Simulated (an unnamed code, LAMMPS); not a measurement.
# Glassy 68GeO2-29SrO-3Gd2O3 (mol %) (105 atoms): a short ab initio trajectory, part 2 of 3

How do the atoms of glassy 68GeO2-29SrO-3Gd2O3 (mol %) (105 atoms) move, and what local order do they keep?

unnamed code; Kohn-Sham DFT, PBE, PAW (set soft_2), plane waves.

The cell: 26 Ge, 11 Sr, 2 Gd and 66 O. The quench rate of 20 K/ps is orders of magnitude faster than experiment. The starting topology of bonds comes from the classical model. Without a Hubbard term or exact exchange, open shells on Gd are likely too delocalised. Sampling is at Γ alone, for a cell whose shortest periodic width is 11 Å.

So far. Step 3 (Dynamics at 900 K): Mean square displacement from the first frame to the last: Ge 0.027 Å², Sr 0.051 Å², Gd 0.027 Å², O 0.080 Å².

**3. Dynamics at 900 K (continued)**

The mean square displacement by time lag:

```
time lag (fs)  Gd (Å²)  Ge (Å²)   O (Å²)  Sr (Å²)
          1.0   1.7e-5   2.5e-5   1.3e-4   2.6e-5
          2.0   6.8e-5   9.9e-5   5.1e-4   1.0e-4
          3.0   1.5e-4   2.2e-4  0.00113   2.3e-4
          5.0   4.3e-4   6.0e-4  0.00306   6.4e-4
          6.0   6.1e-4   8.5e-4  0.00435   9.2e-4
          7.0   8.3e-4  0.00115  0.00582  0.00124
          8.0  0.00109  0.00148  0.00748  0.00162
         10.0  0.00170  0.00225   0.0112  0.00250
         12.0  0.00244  0.00315   0.0155  0.00356
         13.0  0.00287  0.00365   0.0178  0.00415
         14.0  0.00332  0.00416   0.0201  0.00478
         15.0  0.00381  0.00470   0.0225  0.00545
         16.0  0.00432  0.00526   0.0248  0.00616
         19.0  0.00604  0.00705   0.0319  0.00850
         20.0  0.00666  0.00766   0.0342  0.00935
         21.0  0.00731  0.00829   0.0365   0.0102
         22.0  0.00797  0.00892   0.0386   0.0111
         23.0  0.00865  0.00956   0.0407   0.0121
         25.0   0.0100   0.0108   0.0445   0.0141
         26.0   0.0108   0.0115   0.0463   0.0151
         28.0   0.0122   0.0127   0.0494   0.0173
```

Over the second half of 56 fs the temperature averages 776 K, rising from about 696 to 853 K (means over the first and last quarter of that half). From first frame to last O has the largest mean square displacement, 0.080 Å² at the end; the farthest move is 0.52 Å. The count of bonds goes from 204 in the first frame to 211 in the last, by one set of cutoffs: 1 pairs passed out of them and 8 came within. The run spans 0.06 ps, too short for its means to be equilibrium values.

**4. Local order late in the run**

The g(r) is a mean over the second half; what follows it is taken at the last frame.

Density 4.74 g/cm³, 14.09 Å³ an atom.

Mean of 16 frames. g(r), total and by pair (bins of 0.2 Å):

| r (Å) | total | O-O | O-Ge | O-Sr | O-Gd | Ge-Ge | Ge-Sr |
| --- | --- | --- | --- | --- | --- | --- | --- |
| 1.60 | 0.24 | 0.00 | 0.78 | 0.00 | 0.00 | 0.00 | 0.00 |
| 1.80 | 2.50 | 0.00 | 8.02 | 0.00 | 0.00 | 0.00 | 0.00 |
| 2.00 | 0.82 | 0.00 | 2.63 | 0.00 | 0.06 | 0.00 | 0.00 |
| 2.20 | 0.28 | 0.00 | 0.31 | 0.57 | 4.56 | 0.00 | 0.00 |
| 2.40 | 0.64 | 0.46 | 0.06 | 2.53 | 4.63 | 0.00 | 0.00 |
| 2.60 | 1.12 | 1.56 | 0.18 | 3.29 | 0.64 | 0.00 | 0.00 |
| 2.80 | 1.34 | 2.47 | 0.20 | 2.11 | 0.14 | 0.34 | 0.00 |
| 3.00 | 1.23 | 2.31 | 0.30 | 0.98 | 0.30 | 0.82 | 0.73 |
| 3.20 | 0.95 | 1.20 | 0.35 | 0.40 | 0.11 | 2.94 | 1.54 |
| 3.40 | 0.87 | 0.86 | 0.52 | 0.50 | 0.35 | 2.24 | 2.50 |
| 3.60 | 0.92 | 0.75 | 0.79 | 0.42 | 0.26 | 1.43 | 3.23 |
| 3.80 | 0.87 | 0.74 | 1.09 | 0.51 | 0.71 | 0.42 | 1.68 |
| 4.00 | 0.93 | 0.63 | 1.41 | 0.69 | 0.92 | 0.11 | 1.73 |
| 4.20 | 1.11 | 0.61 | 1.60 | 1.15 | 2.70 | 0.55 | 1.39 |
| 4.40 | 1.04 | 0.76 | 1.56 | 0.99 | 0.88 | 1.18 | 0.37 |
| 4.60 | 1.15 | 0.90 | 1.54 | 1.21 | 0.92 | 0.97 | 1.04 |
| 4.80 | 1.05 | 1.12 | 0.90 | 1.37 | 1.46 | 1.10 | 0.59 |
| 5.00 | 1.06 | 1.20 | 0.84 | 1.40 | 1.37 | 1.05 | 0.60 |
| 5.20 | 1.05 | 1.27 | 0.75 | 1.36 | 0.91 | 1.00 | 0.79 |
| 5.40 | 1.03 | 1.20 | 0.84 | 0.98 | 1.49 | 1.10 | 0.57 |
| 5.60 | 0.93 | 1.19 | 0.67 | 0.86 | 0.93 | 0.95 | 0.76 |

Bonds by pair of elements; cutoffs follow the first minimum of g(r), held within bounds set by covalent radii, and pairs that aren't listed don't count as bonded:

| pair A-B | cutoff (Å) | bonds | mean length (Å) | spread (Å) | shortest (Å) | B about A | A about B |
| --- | --- | --- | --- | --- | --- | --- | --- |
| O-Ge | 2.27 | 117 | 1.85 | 0.109 | 1.68 | 1.77 | 4.5 |
| O-Sr | 3.23 | 81 | 2.66 | 0.227 | 2.19 | 1.23 | 7.36 |
| O-Gd | 3.07 | 13 | 2.38 | 0.179 | 2.16 | 0.197 | 6.5 |

How many atoms have how many bonded neighbours:

| element | mean | 2 | 3 | 4 | 5 | 6 | 7 | 8 | 9 |
| --- | --- | --- | --- | --- | --- | --- | --- | --- | --- |
| Gd | 6.5 | 0 | 0 | 0 | 0 | 1 | 1 | 0 | 0 |
| Ge | 4.5 | 0 | 0 | 14 | 11 | 1 | 0 | 0 | 0 |
| O | 3.20 | 9 | 38 | 16 | 3 | 0 | 0 | 0 | 0 |
| Sr | 7.36 | 0 | 0 | 0 | 0 | 2 | 4 | 4 | 1 |

Bond angles, per cent of each kind in bins of 5°:

| angle (°) | O-Ge-O | Ge-O-Sr | Ge-O-Ge | Sr-O-Sr |
| --- | --- | --- | --- | --- |
| 65–70 | 0.5 | 0.0 | 0.0 | 2.6 |
| 70–75 | 0.0 | 1.5 | 0.0 | 2.6 |
| 75–80 | 5.7 | 1.5 | 0.0 | 2.6 |
| 80–85 | 4.8 | 6.9 | 0.0 | 15.8 |
| 85–90 | 9.1 | 6.2 | 0.0 | 7.9 |
| 90–95 | 10.5 | 10.8 | 3.9 | 5.3 |
| 95–100 | 11.5 | 13.8 | 3.9 | 13.2 |
| 100–105 | 11.5 | 9.2 | 3.9 | 5.3 |
| 105–110 | 12.4 | 7.7 | 2.0 | 7.9 |
| 110–115 | 6.7 | 9.2 | 5.9 | 5.3 |
| 115–120 | 6.2 | 10.0 | 15.7 | 5.3 |
| 120–125 | 4.8 | 4.6 | 9.8 | 2.6 |
| 125–130 | 2.4 | 7.7 | 13.7 | 5.3 |
| 130–135 | 2.9 | 3.1 | 13.7 | 2.6 |
| 135–140 | 1.9 | 2.3 | 2.0 | 7.9 |
| 140–145 | 1.9 | 1.5 | 11.8 | 5.3 |
| 145–150 | 0.5 | 2.3 | 5.9 | 0.0 |
| 150–155 | 1.9 | 0.0 | 3.9 | 0.0 |
| 155–160 | 0.5 | 0.8 | 2.0 | 0.0 |
| 160–165 | 1.4 | 0.0 | 2.0 | 0.0 |
| 165–170 | 1.0 | 0.8 | 0.0 | 2.6 |
| 170–175 | 1.4 | 0.0 | 0.0 | 0.0 |
| 175–180 | 0.5 | 0.0 | 0.0 | 0.0 |

Bond angles (no mean is given where the spread exceeds 20°):

```csv
angle,count,mean (°),spread (°)
O-Ge-O,209,-,-
Ge-O-Sr,130,108,18.5
Ge-O-Ge,51,127,16.1
Sr-O-Sr,38,-,-
```

Oxygen atoms by the number of network formers (Si, P, Ge, B, Al, As, Ga) bound to them:

| network formers bound to O | O atoms | per cent |
| --- | --- | --- |
| 0 | 0 | 0 |
| 1 | 15 | 22.7 |
| 2 | 51 | 77.3 |

Network units: each former by its oxygen neighbours and how many of them bridge to another former:

```csv
former,O neighbours,bridging O,atoms
Ge,4,2,2
Ge,4,3,4
Ge,4,4,8
Ge,5,3,1
Ge,5,4,5
Ge,5,5,5
Ge,6,6,1
```

Bond length by coordination (bonds to H left out):

```csv
element,coordination,atoms,mean bond length (Å)
Gd,6,1,2.35
Gd,7,1,2.41
Ge,4,14,1.80
Ge,5,11,1.89
Ge,6,1,1.96
O,2,9,1.82
O,3,38,2.13
O,4,16,2.33
O,5,3,2.51
Sr,6,2,2.61
Sr,7,4,2.65
Sr,8,4,2.68
Sr,9,1,2.67
```

First main peaks of g(r), for some of the pairs, lie near 2.8 Å (O-O), 1.8 Å (O-Ge), 2.6 Å (O-Sr), 2.3 Å (O-Gd), 3.2 Å (Ge-Ge) and 3.6 Å (Ge-Sr). With the cutoffs above, 50 % of Gd atoms have 6 and as many 7, 54 % of Ge atoms have 4, 58 % of O atoms have 3 and 36 % of Sr atoms have 7 and as many 8 bonded neighbours. Counting bonds to Ge alone, not to Gd, 77 % of the oxygens join two of these atoms and 23 % one. The commonest Ge unit has 4 oxygens, 4 of them shared with other formers (8 of 26 atoms).

**5. Single point at the last frame**

The last frame is solved again with fuller output, to read the electronic structure of a thermally displaced geometry.

Contents of input.yaml:

```yaml
crystal:
  lattice:
    - [11.395, 0.0, 0.0]
    - [0.0, 11.395, 0.0]
    - [0.0, 0.0, 11.395]
  atoms:
    - { symbol: Ge, position: [0.16815, 0.92981, 0.64955] }
    - { symbol: Ge, position: [0.15961, 0.611, 0.87891] }
    - { symbol: Ge, position: [0.68901, 0.16711, 0.00961] }
    - { symbol: Ge, position: [0.06559, 0.19063, 0.85132] }
    - { symbol: Ge, position: [0.04409, 0.62588, 0.41898] }
    - { symbol: Ge, position: [0.91986, 0.05602, 0.67522] }
    - { symbol: Ge, position: [0.66722, 0.9846, 0.33414] }
    - { symbol: Ge, position: [0.99877, 0.35978, 0.26195] }
    - { symbol: Ge, position: [0.75184, 0.89366, 0.03996] }
    - { symbol: Ge, position: [0.55063, 0.12587, 0.5825] }
    - { symbol: Ge, position: [0.27972, 0.36487, 0.81289] }
    - { symbol: Ge, position: [0.89733, 0.37387, 0.0376] }
    - { symbol: Ge, position: [0.89663, 0.55238, 0.77752] }
    - { symbol: Ge, position: [0.3563, 0.65389, 0.21121] }
    - { symbol: Ge, position: [0.64003, 0.97528, 0.79106] }
    - { symbol: Ge, position: [0.43134, 0.10464, 0.20495] }
    - { symbol: Ge, position: [0.89696, 0.13315, 0.38189] }
    - { symbol: Ge, position: [0.30513, 0.59022, 0.58323] }
    - { symbol: Ge, position: [0.26416, 0.22064, 0.35091] }
    - { symbol: Ge, position: [0.68729, 0.69952, 0.72043] }
    - { symbol: Ge, position: [0.27525, 0.18278, 0.60951] }
    - { symbol: Ge, position: [0.43085, 0.44383, 0.37978] }
    - { symbol: Ge, position: [0.77038, 0.71878, 0.43771] }
    - { symbol: Ge, position: [0.77603, 0.63753, 0.16964] }
    - { symbol: Ge, position: [0.40549, 0.75038, 0.79266] }
    - { symbol: Ge, position: [0.07542, 0.72257, 0.14678] }
    - { symbol: Sr, position: [0.58859, 0.50175, 0.96593] }
    - { symbol: Sr, position: [0.42071, 0.13939, 0.88913] }
    - { symbol: Sr, position: [0.70588, 0.32562, 0.25711] }
    - { symbol: Sr, position: [0.99205, 0.09097, 0.09183] }
    - { symbol: Sr, position: [0.49468, 0.85344, 0.09824] }
    - { symbol: Sr, position: [0.0547, 0.37593, 0.57338] }
    - { symbol: Sr, position: [0.78605, 0.30507, 0.79498] }
    - { symbol: Sr, position: [0.69986, 0.46922, 0.53594] }
    - { symbol: Sr, position: [0.43968, 0.88481, 0.48102] }
    - { symbol: Sr, position: [0.26286, 0.37501, 0.09968] }
    - { symbol: Sr, position: [0.23554, 0.93203, 0.96125] }
    - { symbol: Gd, position: [0.15328, 0.92822, 0.31768], spin: -7.0 }
    - { symbol: Gd, position: [0.98795, 0.83799, 0.83399], spin: 7.0 }
    - { symbol: O, position: [0.90406, 0.27088, 0.16318] }
    - { symbol: O, position: [0.84288, 0.71487, 0.76587] }
    - { symbol: O, position: [0.65353, 0.84359, 0.69229] }
    - { symbol: O, position: [0.38824, 0.12346, 0.5209] }
    - { symbol: O, position: [0.70607, 0.53859, 0.75614] }
    - { symbol: O, position: [0.92207, 0.70095, 0.20276] }
    - { symbol: O, position: [0.73539, 0.62076, 0.33102] }
    - { symbol: O, position: [0.87769, 0.10234, 0.52918] }
    - { symbol: O, position: [0.01128, 0.45334, 0.12429] }
    - { symbol: O, position: [0.17718, 0.4662, 0.91607] }
    - { symbol: O, position: [0.37416, 0.71757, 0.63694] }
    - { symbol: O, position: [0.36984, 0.261, 0.71178] }
    - { symbol: O, position: [0.10468, 0.72344, 0.32057] }
    - { symbol: O, position: [0.07254, 0.71218, 0.98431] }
    - { symbol: O, position: [0.47378, 0.65687, 0.10538] }
    - { symbol: O, position: [0.62873, 0.1412, 0.87338] }
    - { symbol: O, position: [0.65433, 0.91376, 0.93165] }
    - { symbol: O, position: [0.01626, 0.48093, 0.37689] }
    - { symbol: O, position: [0.90518, 0.86142, 0.02121] }
    - { symbol: O, position: [0.16037, 0.57501, 0.53693] }
    - { symbol: O, position: [0.51921, 0.98632, 0.27959] }
    - { symbol: O, position: [0.40649, 0.56221, 0.4766] }
    - { symbol: O, position: [0.94096, 0.26671, 0.92856] }
    - { symbol: O, position: [0.04349, 0.61765, 0.76997] }
    - { symbol: O, position: [0.79615, 0.06209, 0.05505] }
    - { symbol: O, position: [0.76876, 0.48956, 0.13233] }
    - { symbol: O, position: [0.29452, 0.49726, 0.71742] }
    - { symbol: O, position: [0.20716, 0.62758, 0.1444] }
    - { symbol: O, position: [0.58003, 0.18173, 0.13893] }
    - { symbol: O, position: [0.38145, 0.24511, 0.25446] }
    - { symbol: O, position: [0.60151, 0.01461, 0.48436] }
    - { symbol: O, position: [0.87023, 0.49074, 0.92578] }
    - { symbol: O, position: [0.90242, 0.28606, 0.36779] }
    - { symbol: O, position: [0.69274, 0.88353, 0.19737] }
    - { symbol: O, position: [0.15144, 0.29155, 0.75067] }
    - { symbol: O, position: [0.21521, 0.90659, 0.50568] }
    - { symbol: O, position: [0.10213, 0.87599, 0.14249] }
    - { symbol: O, position: [0.31062, 0.68018, 0.90014] }
    - { symbol: O, position: [0.93765, 0.70581, 0.49597] }
    [... 21 atom lines left out ...]
    - { symbol: O, position: [0.14083, 0.28061, 0.25162] }
    - { symbol: O, position: [0.32038, 0.36195, 0.44714] }
    - { symbol: O, position: [0.75735, 0.10264, 0.31873] }
    - { symbol: O, position: [0.29269, 0.0624, 0.31484] }
    - { symbol: O, position: [0.16786, 0.20249, 0.50042] }
    - { symbol: O, position: [0.00898, 0.06294, 0.29782] }
magnetization:
  spin_polarized: true
kpoints:
  mp_grid: { grid: [1, 1, 1] }
hamiltonian:
  xc: pbe
scf:
  occupations: { method: gaussian, width: 0.05 }
output:
  forces: true
  stress: true
  populations: intrinsic
  dos:
    method: { smearing: { sigma: 0.15 } }
    de: 0.1
    projected: { site_lists: { Gd: [Gd], Ge: [Ge], O: [O], Sr: [Sr] } }
  eigenvalues: true
  write_density: true
  write_potential: true
  volumetric_format: npy
```

Command:

```console
$ dft run input.yaml --threads 8 --pin off --max-ram 15872MiB --backend cpu --events-out ev --progress --plain --runs-dir out
```

Numbers of over 12 decimals in the logs are rounded to 6 here.

Output:

```text
Gd: projections on atomic orbitals take those of the free atom [Kr 4d10] 4f7 5s2 5p6 5d1 6s2, of charge +0.00 (hamiltonian.pseudopotentials.projection_atoms); the dataset's partial waves leave at most 2.5e-4 of an orbital's norm unspanned inside its sphere
[...]
Crystal: 105 atoms, lattice volume = 1479.595 Å³
Basis set: ecut = 420 eV, 28887 PW (Γ), exchange–correlation on 160×160×160 points (8 copies of the dense FFT grid, shifted against one another)
Bands: 565, of which v1, the nominal top of the filled ones, is band 453 counted from 1 (452 counted from 0)
Symmetry: 1 space group operations
[...]
k-points: 1
[...]
Starting moments: Σ|m| = 14 μB on 2 of 105 sites
Starting magnetic order: compensated ferrimagnet; no operation exchanges its spin sublattices
[...]
SCF iter   1: F=—  HF=-206919.901924 eV  |F-HF|=—  |Δ(HF+E_count)|=         —  Δρ=1.46e-1 (↑1.46e-1 ↓1.46e-1)  dr2=1.77e3  dr2_m=5.55e1  M=-0.016 μB ∫|m|=1.763 μB  β_m=0.02  ethr=3.10e-3  ⟨swp⟩=7.5  Hψ=5259  notcnv=0  defer=157
[...]
SCF iter  21: F=-206802.658772 eV  HF=-206802.658772 eV  |F-HF|=4.23e-8  |Δ(HF+E_count)|=   9.34e-8  Δρ=7.11e-7 (↑7.11e-7 ↓6.95e-7)  dr2=3.78e-8  dr2_m=3.25e-10  M=0.000 μB ∫|m|=14.052 μB  ethr=1.10e-11  ⟨swp⟩=17.0  Hψ=10083  notcnv=0
SCF 1 converged in 21 iterations: F = -206802.658772 eV  dr2 = 3.78e-8
[...]
SCF converged after 21 iterations
Magnetization: 0.0000 μB (453.0000 up, 453.0000 down)
Absolute magnetization: 14.0544 μB (∫|ρ↑−ρ↓|, with the PAW one-centre terms)
[...]
Per-site moments (μB) at R_I (Å): [(-0.000151756, 0.719807), (5.716476318342312e-5, 0.707515), (4.049307572098191e-5, 0.710740), (2.7422261616438626e-5, 0.715324), (-0.000200303, 0.710896), [...]
Free energy (F): -206802.658772 eV
[...]
Internal energy: -206802.658772 eV  (E = F + TS)
E sigma→0 (E₀):  -206802.658772 eV
Fermi energy:    7.644284 eV
[...]
--- Forces (eV/Å), atoms counted from 1 ---
  atom   1  Ge     0.40071714    -0.95372614    -0.47474790
  atom   2  Ge     1.15575769     1.48469659     1.47340419
  atom   3  Ge    -0.20556704     0.09520065     2.94423565
  atom   4  Ge    -0.02569135     0.08636019    -0.31606613
  atom   5  Ge     1.34668040     0.51117073     0.32962530
  atom   6  Ge    -0.52116734    -0.26395801    -0.89840375
  atom   7  Ge     0.93301002    -3.16549937    -0.19265848
  atom   8  Ge     1.45778883     1.27765352    -1.10933996
  atom   9  Ge     5.00975678    -1.59526933     4.31024463
  atom  10  Ge    -0.61119689     2.37491681    -0.05547495
  atom  11  Ge    -0.25472352     1.44851376    -2.01318435
  atom  12  Ge    -0.25123854     2.35888098    -0.20786694
  atom  13  Ge    -1.94865249    -0.05214275     0.61377603
  atom  14  Ge    -0.94839766     1.29155736    -1.25448750
[...]
atom 104  O     -0.13703209     0.11727722    -1.61634283
  atom 105  O     -0.74206352     0.22534469     1.39087401
  max |Σ_I F_I| component: 1.65e-4 eV/Å
--- Stress (GPa, compression-positive) ---
        0.091705       1.137807       0.440566
        1.137807       1.766508      -0.264970
        0.440566      -0.264970       1.803748
  P = ⅓ Tr σ = 1.2207 GPa (12.207 kbar)
--- Band table (eV) ---
[...]
--- intrinsic populations: 105 sites ---
  site symbol       q [e]    m [muB]
     0     Ge     12.5530    -0.0009
     1     Ge     12.5637     0.0003
     2     Ge     12.6884     0.0001
[...]
104      O      6.8951    -0.0042
  spilling = 0.000000 (of n_electrons = 906.000000)
```

Elapsed: 25 s, on 8 threads of AMD EPYC 9R45, shared host; peak memory 4.4 GiB; 3.1 min of CPU time.

The program notes that the stability of the SCF solution was not settled.

The run gave:

| Quantity | Value |
| --- | --- |
| free energy | -206802.6588 eV |
| free energy per atom | -1969.5491 eV/atom |
| SCF cycles | 21 |
| pressure | 1.221 GPa |
| r.m.s. force component | 1.196 eV/Å |
| longest force | 6.799 eV/Å |
| Fermi energy | 7.644 eV |
| gap (highest filled to lowest empty level) | 1.368 eV |
| absolute moment | 14.05 μB |

Neighbours are counted within 2.27 Å (O-Ge), 3.23 Å (O-Sr), 3.07 Å (O-Gd), the cutoffs taken from the dynamics.

Length of the force by element and coordination:

| element | coordination | atoms | mean length of the force (eV/Å) | spread | least | most |
| --- | --- | --- | --- | --- | --- | --- |
| Gd | all | 2 | 1.94 | 0.434 | 1.51 | 2.38 |
| Gd | 6 | 1 | 1.51 | 0 | 1.51 | 1.51 |
| Gd | 7 | 1 | 2.38 | 0 | 2.38 | 2.38 |
| Ge | all | 26 | 2.51 | 1.20 | 0.329 | 6.80 |
| Ge | 4 | 14 | 2.36 | 0.776 | 1.07 | 4.00 |
| Ge | 5 | 11 | 2.72 | 1.60 | 0.329 | 6.80 |
| Ge | 6 | 1 | 2.38 | 0 | 2.38 | 2.38 |
| O | all | 66 | 1.67 | 0.753 | 0.377 | 3.27 |
| O | 2 | 9 | 1.84 | 0.977 | 0.377 | 3.25 |
| O | 3 | 38 | 1.63 | 0.663 | 0.592 | 3.27 |
| O | 4 | 16 | 1.72 | 0.830 | 0.428 | 3.26 |
| O | 5 | 3 | 1.41 | 0.434 | 0.796 | 1.73 |
| Sr | all | 11 | 1.31 | 0.416 | 0.648 | 1.96 |
| Sr | 6 | 2 | 1.51 | 0.143 | 1.37 | 1.65 |
| Sr | 7 | 4 | 1.25 | 0.473 | 0.648 | 1.81 |
| Sr | 8 | 4 | 1.11 | 0.267 | 0.660 | 1.31 |
| Sr | 9 | 1 | 1.96 | 0 | 1.96 | 1.96 |

Intrinsic-atomic-orbital charges by element and coordination:

```csv
element,coordination,atoms,mean charge (e),spread,least,most
Gd,all,2,1.06,0.026,1.04,1.09
Gd,6,1,1.09,0,1.09,1.09
Gd,7,1,1.04,0,1.04,1.04
Ge,all,26,1.43,0.0521,1.31,1.52
Ge,4,14,1.44,0.0572,1.31,1.52
Ge,5,11,1.42,0.0443,1.35,1.49
Ge,6,1,1.40,0,1.40,1.40
O,all,66,-0.891,0.107,-1.19,-0.721
O,2,9,-0.809,0.0254,-0.844,-0.770
O,3,38,-0.867,0.087,-1.17,-0.721
O,4,16,-0.968,0.119,-1.19,-0.743
O,5,3,-1.03,0.0462,-1.09,-0.981
Sr,all,11,1.78,0.0114,1.76,1.80
Sr,6,2,1.79,0.0038,1.79,1.80
Sr,7,4,1.77,0.0125,1.76,1.79
Sr,8,4,1.78,0.0088,1.77,1.79
Sr,9,1,1.78,0,1.78,1.78
```

Magnetic moments by element and coordination:

| element | coordination | atoms | mean moment (μB) | spread | least | most |
| --- | --- | --- | --- | --- | --- | --- |
| Gd | all | 2 | 0.03 | 6.77 | -6.74 | 6.80 |
| Gd | 6 | 1 | -6.74 | 0 | -6.74 | -6.74 |
| Gd | 7 | 1 | 6.80 | 0 | 6.80 | 6.80 |
| Ge | all | 26 | 0 | 1.0e-4 | -4.0e-4 | 2.0e-4 |
| Ge | 4 | 14 | 0 | 1.0e-4 | -2.0e-4 | 1.0e-4 |
| Ge | 5 | 11 | 0 | 2.0e-4 | -4.0e-4 | 2.0e-4 |
| Ge | 6 | 1 | 0 | 0 | 0 | 0 |
| O | all | 66 | 0 | 0.001 | -0.004 | 0.0042 |
| O | 2 | 9 | -1.0e-4 | 1.0e-4 | -2.0e-4 | 1.0e-4 |
| O | 3 | 38 | 0 | 8.0e-4 | -0.0026 | 0.0028 |
| O | 4 | 16 | -1.0e-4 | 0.0016 | -0.004 | 0.0042 |
| O | 5 | 3 | 1.0e-4 | 1.0e-4 | -1.0e-4 | 2.0e-4 |
| Sr | all | 11 | 0 | 1.0e-4 | 0 | 3.0e-4 |
| Sr | 6 | 2 | 0 | 0 | 0 | 0 |
| Sr | 7 | 4 | 0 | 0 | 0 | 0 |
| Sr | 8 | 4 | 1.0e-4 | 1.0e-4 | 0 | 3.0e-4 |
| Sr | 9 | 1 | 0 | 0 | 0 | 0 |

States in the cell by windows of 1 eV, zero at the Fermi level; the larger projections on atomic orbitals stand beside the total:

| from (eV) | to (eV) | total up | total down | O p | Ge p | Ge s | Gd f |
| --- | --- | --- | --- | --- | --- | --- | --- |
| -14 | -11 | 0.0 | 0.0 | 0.0 | 0.0 | 0.0 | 0.0 |
| -11 | -10 | 4.4 | 4.4 | 4.7 | 0.3 | 3.1 | 0.0 |
| -10 | -9 | 6.3 | 6.3 | 6.9 | 0.6 | 3.9 | 0.0 |
| -9 | -8 | 8.2 | 8.2 | 9.3 | 1.1 | 4.2 | 0.0 |
| -8 | -7 | 5.9 | 6.0 | 7.2 | 1.2 | 2.2 | 0.0 |
| -7 | -6 | 15.6 | 15.6 | 22.1 | 5.9 | 1.1 | 0.0 |
| -6 | -5 | 22.3 | 22.3 | 33.3 | 7.4 | 0.8 | 0.1 |
| -5 | -4 | 27.7 | 27.5 | 45.2 | 5.0 | 0.4 | 0.7 |
| -4 | -3 | 42.7 | 42.1 | 66.4 | 2.5 | 0.3 | 11.3 |
| -3 | -2 | 46.4 | 46.9 | 86.3 | 1.3 | 0.2 | 1.8 |
| -2 | -1 | 24.2 | 24.6 | 46.3 | 0.5 | 0.1 | 0.3 |
| -1 | 0 | 1.3 | 1.3 | 2.4 | 0.0 | 0.0 | 0.0 |
| 0 | 1 | 1.0 | 1.0 | 0.5 | 0.1 | 0.6 | 0.0 |
| 1 | 2 | 4.8 | 8.2 | 1.2 | 0.3 | 1.2 | 9.6 |
| 2 | 3 | 11.5 | 8.1 | 5.2 | 1.7 | 5.7 | 3.9 |
| 3 | 4 | 11.0 | 10.9 | 6.1 | 2.9 | 6.5 | 0.0 |
| 4 | 5 | 18.1 | 17.8 | 5.9 | 7.3 | 4.3 | 0.0 |

Between -26 and -14 eV lie 467 more states.

The levels nearest the highest filled one (over half full), pooled over k-points and spins:

```
level less the highest filled one (eV)  occupation
                                -0.591           1
                                -0.591           1
                                -0.397           1
                                -0.392           1
                                -0.014           1
                                     0           1
                                  1.37           0
                                  1.37           0
                                  2.27           0
                                  2.33           0
                                  2.36           0
                                  2.40           0
```

(Part 2 of 3 ends here.)

[Logs are printed without paths, hosts, clocks, repeated set-up lines and the standing remarks that a program may print on its own settings, such as how far it seeks lower states.]

[Hosts, paths, dates, database ids (printed as entryN), source tags and the programs' standing remarks are cut or masked in the printed files.]
